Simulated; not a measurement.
# Lattice dynamics of YbSe (Fm-3m)

The cell of YbSe (Fm-3m) is at rest. What are its phonons? After the zone centre comes a 4×4×4 q mesh on a 8×8×8 k mesh.

Method: DFT PBEsol+U, scalar-relativistic, plane waves, PAW.

The database entry behind the starting cell is an old determination (1939), so it need not match the best structure at ambient conditions.

## (1) The starting structure

The structure is cubic, space group Fm-3m (No. 225). The conventional cell has a = 5.846 Å, b = 5.846 Å, c = 5.846 Å, α = 90.00°, β = 90.00°, γ = 90.00°. Nearest to Yb lie 6 Se at 2.92 Å. Nearest to Se lie 6 Yb at 2.92 Å. Farther neighbours and most contacts between anions are not listed.

## (2) Modes at Γ

The cell comes from relaxations at this level that are not shown. The zone centre comes first: it holds the modes that light can see, as far as symmetry allows. The response to a homogeneous field gives the Born charges and the dielectric tensor.

The input, input.yaml:

```yaml
crystal:
  lattice:
    - [0.0, 2.9230437209, 2.9230437209]
    - [2.9230437209, 0.0, 2.9230437209]
    - [2.9230437209, 2.9230437209, 0.0]
  atoms:
    - { symbol: Yb, position: [0.0, 0.0, 0.0] }
    - { symbol: Se, position: [0.5, 0.5, 0.5] }
kpoints:
  mp_grid: { grid: [8, 8, 8] }
hamiltonian:
  xc: pbesol
  hubbard: { sites: [{ species: Yb, l: f, u_eff: 6.0 }] }
scf:
  occupations: { method: fixed }
  convergence: { dr2_threshold: 1.0e-10 }
output:
  eigenvalues: true
phonons:
  method: dfpt
  dielectric: true
  rigid_motions: translations
```

The run is started by

```sh
$ dft run input.yaml --threads 8 --pin off --max-ram 14336MiB --backend cpu --events-out ev --progress --plain --runs-dir out
```

Numbers of over 12 decimals in the logs are rounded to 6 here.

Log:

```text
Yb: projections on atomic orbitals take those of the free atom [Kr 4d10] 4f14 5s2 5p6 5d0 6s2, of charge +0.00 (hamiltonian.pseudopotentials.projection_atoms); the dataset's partial waves leave at most 1.5e-4 of an orbital's norm unspanned inside its sphere
Se: projections on atomic orbitals take those of the free atom [Ar] 3d10 4s2 4p4, of charge +0.00 (hamiltonian.pseudopotentials.projection_atoms); the dataset's partial waves leave at most 2.3e-6 of an orbital's norm unspanned inside its sphere
Engine: dft, x86_64-unknown-linux-gnu
Pseudopotentials: kind: paw
Pseudopotential: Yb, paw, valence charge 24, recommended cutoff 420 eV (normal), Yb.paw
Pseudopotential: Se, paw, valence charge 16, recommended cutoff 420 eV (normal), Se.paw
Functional definition: PBEsol
  exchange = pbesol_x
  correlation = pbesol_c
Crystal: 2 atoms, lattice volume = 49.950 Å³
Basis set: ecut = 420 eV, 941 PW (Γ), exchange–correlation on 60×60×60 points (8 copies of the dense FFT grid, shifted against one another)
Bands: 24, of which v1, the nominal top of the filled ones, is band 20 counted from 1 (19 counted from 0)
Symmetry: 48 space group operations
k-points: 59 of 512 (irreducible under 8 space group operations, time reversal used)
Non-local potential: Yb, projectors of the file, l = 0: 3, l = 1: 2, l = 2: 2, l = 3: 3
Non-local potential: Se, projectors of the file, l = 0: 2, l = 1: 2, l = 2: 3, l = 3: 1
PAW form: soft (Blöchl's): semilocal exchange-correlation on the pseudo side does not see the compensation charge
PAW frozen core: Yb, regenerated for the run's functional, and the local potential with it (the file was generated under x = pbe(κ = 0.804, μ = 0.219515), c = pbe(β = 0.066725))
PAW frozen core: Se, regenerated for the run's functional, and the local potential with it (the file was generated under x = pbe(κ = 0.804, μ = 0.219515), c = pbe(β = 0.066725))
PAW one-centre angular grid: Yb, 590 points (default); XC on 64 Gauss nodes
PAW one-centre angular grid: Se, 590 points (default); XC on 64 Gauss nodes
Initial density: superposition of atomic densities (chi_scale 0.1, normalization cell)
Initial wavefunctions: pseudopotential atomic-orbital guess
Functional: x = pbesol(κ = 0.804, μ = 0.123457), c = pbesol(β = 0.046)
iter 1 solved again at ethr=2.50e-3 eV; its pass at ethr=3.10e-3 eV (dr2=9.99e-1 eV) is discarded
SCF iter   1: F=—  HF=-19104.614294 eV  |F-HF|=—  |Δ(HF+E_count)|=         —  Δρ=4.56e-2  dr2=9.94e-1  ethr=2.50e-3  ⟨swp⟩=1.0  Hψ=7063  notcnv=0  defer=37
preconditioner: auto → none  [insulator: Δε(μ)=1.525 eV  Ē_g=11.915 eV  n_scr=14 (ndim 8)  ℏωp=27.8 eV  f_vac=0.000  ε∞_Penn≈6.4]
SCF iter   2: F=—  HF=-19104.658795 eV  |F-HF|=—  |Δ(HF+E_count)|=   4.45e-2  Δρ=4.22e-2  dr2=6.83e-1  ethr=2.49e-3  ⟨swp⟩=3.2  Hψ=3319  notcnv=0  defer=94
SCF iter   3: F=—  HF=-19104.404300 eV  |F-HF|=—  |Δ(HF+E_count)|=   2.54e-1  Δρ=1.97e-2  dr2=1.72e-1  ethr=1.71e-3  ⟨swp⟩=2.9  Hψ=3436  notcnv=0  defer=103
SCF iter   4: F=—  HF=-19104.377607 eV  |F-HF|=—  |Δ(HF+E_count)|=   2.67e-2  Δρ=6.25e-3  dr2=1.82e-2  ethr=4.29e-4  ⟨swp⟩=2.8  Hψ=2839  notcnv=0  defer=114
SCF iter   5: F=—  HF=-19104.379090 eV  |F-HF|=—  |Δ(HF+E_count)|=   1.48e-3  Δρ=9.22e-4  dr2=3.21e-4  ethr=4.56e-5  ⟨swp⟩=2.9  Hψ=2665  notcnv=0  defer=113
SCF iter   6: F=—  HF=-19104.379029 eV  |F-HF|=—  |Δ(HF+E_count)|=   6.10e-5  Δρ=2.26e-4  dr2=1.41e-5  ethr=8.02e-7  ⟨swp⟩=2.4  Hψ=2644  notcnv=0  defer=113
SCF iter   7: F=—  HF=-19104.379041 eV  |F-HF|=—  |Δ(HF+E_count)|=   1.18e-5  Δρ=5.33e-5  dr2=8.73e-7  ethr=3.51e-8  ⟨swp⟩=2.0  Hψ=2536  notcnv=0  defer=24
SCF iter   8: F=—  HF=-19104.379042 eV  |F-HF|=—  |Δ(HF+E_count)|=   9.20e-7  Δρ=5.95e-6  dr2=1.43e-8  ethr=2.18e-9  ⟨swp⟩=2.0  Hψ=2591  notcnv=0  defer=5
SCF iter   9: F=—  HF=-19104.379042 eV  |F-HF|=—  |Δ(HF+E_count)|=   1.51e-9  Δρ=2.59e-6  dr2=2.85e-9  ethr=3.58e-11  ⟨swp⟩=2.4  Hψ=2486  notcnv=0  defer=5
SCF iter  10: F=-19104.379042 eV  HF=-19104.379042 eV  |F-HF|=3.27e-11  |Δ(HF+E_count)|=  6.33e-10  Δρ=3.08e-7  dr2=3.92e-11  ethr=1.00e-12  ⟨swp⟩=8.7  Hψ=11283  notcnv=0
SCF 1 converged in 10 iterations: F = -19104.379042 eV  dr2 = 3.92e-11
  greatest PAW one-centre occupation: 1.000 electrons in one spin orbital (limit 2), on the Se atom at site 1 (counted from 0), in its partial waves of l = 2
DFPT response loops at Γ: preconditioner auto → none (the input reference at scf.mixing.eps_inf says where Resta's filter doesn't serve); β = 0.50; Broyden in place of MSR1
── the response to a field inside a basis, on 8×8×8 k-points: an SCF that follows is theirs, and a resumed run solves both again ──
Bands: 21, of which v1, the nominal top of the filled ones, is band 20 counted from 1 (19 counted from 0)
k-points: 60 of 512 (irreducible under 12 space group operations)
Initial density: handed on by an earlier stage of this run
Initial wavefunctions: pseudopotential atomic-orbital guess (no wavefunctions were taken with the density)
Eigensolver: Dense (60 Hₖ)
SCF iter   1: F=—  HF=-19104.377039 eV  |F-HF|=—  |Δ(HF+E_count)|=         —  Δρ=1.33e-4  dr2=1.91e-6  ethr=1.00e-1
preconditioner: auto → none  [insulator: Δε(μ)=1.049 eV  Ē_g=9.547 eV  n_scr=14 (ndim 8)  ℏωp=27.8 eV  f_vac=0.026  ε∞_Penn≈9.5]
SCF iter   2: F=—  HF=-19104.377040 eV  |F-HF|=—  |Δ(HF+E_count)|=   5.55e-7  Δρ=1.05e-4  dr2=3.36e-6  ethr=4.78e-9
SCF iter   3: F=—  HF=-19104.377039 eV  |F-HF|=—  |Δ(HF+E_count)|=   5.77e-7  Δρ=5.66e-5  dr2=6.84e-7  ethr=4.78e-9
SCF iter   4: F=—  HF=-19104.377039 eV  |F-HF|=—  |Δ(HF+E_count)|=   2.15e-7  Δρ=2.52e-5  dr2=8.83e-8  ethr=1.71e-9
SCF iter   5: F=—  HF=-19104.377039 eV  |F-HF|=—  |Δ(HF+E_count)|=   5.84e-9  Δρ=5.61e-6  dr2=4.72e-9  ethr=2.21e-10
SCF iter   6: F=—  HF=-19104.377039 eV  |F-HF|=—  |Δ(HF+E_count)|=   1.14e-9  Δρ=5.01e-7  dr2=5.54e-11  ethr=1.18e-11
SCF iter   7: F=-19104.377039 eV  HF=-19104.377039 eV  |F-HF|=3.64e-12  |Δ(HF+E_count)|=  4.00e-11  Δρ=2.82e-8  dr2=1.43e-13  ethr=1.00e-12
SCF 1 converged in 7 iterations: F = -19104.377039 eV  dr2 = 1.43e-13
DFPT response loops at Γ: mixed as the last ones told, above
WARN: field response: ε∞ stands inside a basis, on 8×8×8 points; the force constants stand on the 8×8×8 k-mesh, whose period is 12.29 times the interband length at k = (0.0000, -0.5000, -0.5000), direct gap 1.299 eV, under 14: take them and everything formed from them as unconverged, and compare with a denser kpoints.mp_grid
SCF converged after 10 iterations
Free energy (F): -19104.379042 eV
Harris-Foulkes:  -19104.379042 eV  (|F-HF|=3.27e-11)
Internal energy: -19104.379042 eV  (E = F + TS)
E sigma→0 (E₀):  -19104.379042 eV
Fermi energy:    11.353711 eV
--- Per-component energies (eV) ---
  E_band       = -300.520442
  E_kinetic    = 474.454239
  E_local      = -8170.910825  (includes V_loc(G=0)·N_el)
  E_nonlocal   = -25.807027
  E_hartree    = 3722.208405
  E_xc         = -265.980026
  E_vxc        = -301.707859  (∫ρ·V_xc dr)
  E_hubbard    = 0.136944  (on-site DFT+U / exact-exchange correction)
  E_vhub       = -41.588667  (the Hubbard potential's part of the band-sum identity)
  E_paw        = -9111.979534  (= ΣΔE_a)
  E_vpaw       = 320.624119  (= ΣTr[D̂ρ^β])
  E_aug_tail   = -0.000602  (compensation charges beyond the density's cutoff)
  E_ewald      = -5728.638261
  E_core_change = 2.137644  (= ΣΔE_core)
  E_smearing   = -0.000000  (= −TS)
  E_closure    = -0.000000  (closes the sum)
  Σ components = -19104.379042   (vs F -19104.379042, Δ=0.00e0)
--- Band table (eV; the first three rows and the last of 59) ---
  k-point 0: bands = [... 16 lower, 10.4663, 11.3537, 11.3537, 11.3537, 13.3621, 14.3123, 14.3123, 14.3123]
  k-point 1: bands = [... 16 lower, 10.4668, 10.8712, 11.0858, 11.0858, 13.9621, 14.6183, 14.6183, 14.8223]
  k-point 2: bands = [... 16 lower, 10.4681, 10.5714, 10.6948, 10.6948, 14.2486, 15.3865, 15.3865, 16.4923]
  k-point 58: bands = [... 16 lower, 10.4222, 10.4482, 10.4540, 10.5459, 15.2218, 15.2218, 15.8536, 17.7958]
Occupation matrices written to <dir>
--- Phonons (Γ-DFPT): 2 representative perturbations + reference, on 59 of 512 k-points (Σ response iterations 17) ---
  k mesh reduced under 8 symmetry operations, with k and −k counted as one. Each operation leaves every solved perturbation unchanged. A smaller set is not considered because the run has a Hubbard term
  ASR residual: 2.900e-4 → 0.000e0 eV/Å²; symmetrization residual: 2.904e-7 eV/Å²
  ASR residual per site (eV/Å²): 2.90e-4 1.56e-5
  Γ frequencies (cm⁻¹): 0.00 0.00 0.00 133.03 133.03 133.03
  ε∞ (high-frequency dielectric tensor):
        7.764258     0.000000     0.000000
        0.000000     7.764258    -0.000000
        0.000000    -0.000000     7.764258
  ε⁰ (static dielectric tensor: ions relaxed, cell fixed):
       14.142074     0.000000     0.000000
        0.000000    14.142074     0.000000
        0.000000     0.000000    14.142074
  ε⁰ − ε∞ (ionic part):
        6.377815     0.000000     0.000000
        0.000000     6.377815     0.000000
        0.000000     0.000000     6.377815
  softest optical mode at Γ: 133.03 cm⁻¹; the repairs (sum rule, projections) moved no ω² at Γ by more than (0.68 cm⁻¹)²
  Born effective charges Z* (e; rows j = field, columns β = displacement):
    site 0:
         2.49261   -0.00000    0.00000
         0.00000    2.49261    0.00000
        -0.00000    0.00000    2.49261
    site 1:
        -2.49261    0.00000   -0.00000
        -0.00000   -2.49261   -0.00000
         0.00000   -0.00000   -2.49261
  Z* charge neutrality: 6.799e-4 e pre-enforcement
  solved inside a basis spanned on kpoints, on 8×8×8 k-points, its susceptibility summed on 12×12×12: ε∞ is read to err by 2.3e-2, Z* by 2.5e-2 e (field_mesh: kpoints solves on kpoints); Z* is corrected for what the basis lacks
  optical modes at Γ without the LO–TO term, one row a degenerate level:
      ω (cm⁻¹)  modes    IR ((D/Å)²/amu)
        133.03      3             7.9304
  optical modes at Γ + LO–TO along q̂ = [1.0000, 0.0000, 0.0000]:
      ω (cm⁻¹)  modes    IR ((D/Å)²/amu)
        133.03      2             5.2869
        179.54      1             2.6435
  optical modes at Γ + LO–TO along q̂ = [0.0000, 1.0000, 0.0000]:
      ω (cm⁻¹)  modes    IR ((D/Å)²/amu)
        133.03      2             5.2869
        179.54      1             2.6435
  optical modes at Γ + LO–TO along q̂ = [0.0000, 0.0000, 1.0000]:
      ω (cm⁻¹)  modes    IR ((D/Å)²/amu)
        133.03      2             5.2869
        179.54      1             2.6435
```

Wall time 12 s (8 threads of Intel Xeon 6975P-C (Granite Rapids), shared host); peak memory 0.8 GiB.

Numbers from this step:

| Quantity | Value |
| --- | --- |
| gap on the k-mesh | 0.7901 eV |
| volume per atom | 24.98 Å³ |
| sum-rule residual before enforcement | 2.90e-4 eV/Å² |
| miss of the charge sum rule | 6.80e-4 e |
| estimated error of the dielectric tensor | 0.02250 |
| estimated error of the Born charges | 0.02503 e |
| point group | m-3m |
| highest optical mode at the zone centre (no LO-TO term) | 133.0 cm⁻¹ |
| lowest optical zone-centre mode | 133.0 cm⁻¹ |
| mean high-frequency dielectric constant | 7.764 |
| largest Born charge (third of the trace) | 2.493 e |
| mean static dielectric constant | 14.14 |
| top of the zone-centre spectrum with the field | 179.5 cm⁻¹ |

Without the LO-TO term. Patterns of degenerate modes are one choice out of their space. The modes at Γ (shares of kinetic energy by element, %):

```tsv
mode	frequency (cm⁻¹)	symmetry	Yb %	Se %
1	0.0	acoustic	69	31
2	0.0	acoustic	69	31
3	0.0	acoustic	69	31
4	133.0	T1u	31	69
5	133.0	T1u	31	69
6	133.0	T1u	31	69
```

Displacements in mode 5 (133.0 cm⁻¹), the largest set to 1:
```
Yb1  0.00  0.00 -0.46
Se2  0.00  0.00  1.00
```

Optical modes at the zone centre, without and with the macroscopic field of the longitudinal modes; each column is sorted by frequency, so a row need not hold one and the same mode. Modes with and without the field, by row:

```tsv
rank among optical modes	no field (cm⁻¹)	q along (1, 0, 0) (cm⁻¹)
1	133	133
2	133	133
3	133	179.5
```

Born charge (rows field, columns displacement) (e), principal values of the symmetric part by kind of site:

```tsv
atom	atoms with these values	low	middle	high	mean
Yb1	1	2.49	2.49	2.49	2.49
Se2	1	-2.49	-2.49	-2.49	-2.49
```

In full for Yb1:

```
2.49 0.00 0.00
0.00 2.49 0.00
0.00 0.00 2.49
```

High-frequency dielectric tensor:

```
7.76 0.00 0.00
0.00 7.76 0.00
0.00 0.00 7.76
```

Static dielectric tensor (ions relaxed, fixed cell):

```
14.14  0.00  0.00
 0.00 14.14  0.00
 0.00  0.00 14.14
```

Transverse modes. Lines of the infrared spectrum (strongest = 100):

```tsv
position (cm⁻¹)	label	relative intensity
133	T1u	100
```

Before it was imposed, the acoustic sum rule was missed by 2.9e-4 eV/Å² and the charge sum rule by 6.8e-4 e. Small misses are needed for a sound result but don't prove that mesh and cutoff are converged. The lowest optical mode is real, 133 cm⁻¹.

The log warns of the k mesh: “the force constants stand on the 8×8×8 k-mesh, whose period is 12.29 times the interband length at k = (0.0000, -0.5000, -0.5000), direct gap 1.299 eV, under 14: take them and everything formed from them as unconverged”.

(Continued in part 2 of 2.)

[Logs are printed without paths, hosts, clocks, repeated set-up lines and the standing remarks that a program may print on its own settings, such as how far it seeks lower states.]

[Hosts, paths, dates, database ids (printed as entryN), source tags and the programs' standing remarks are cut or masked in the printed files.]
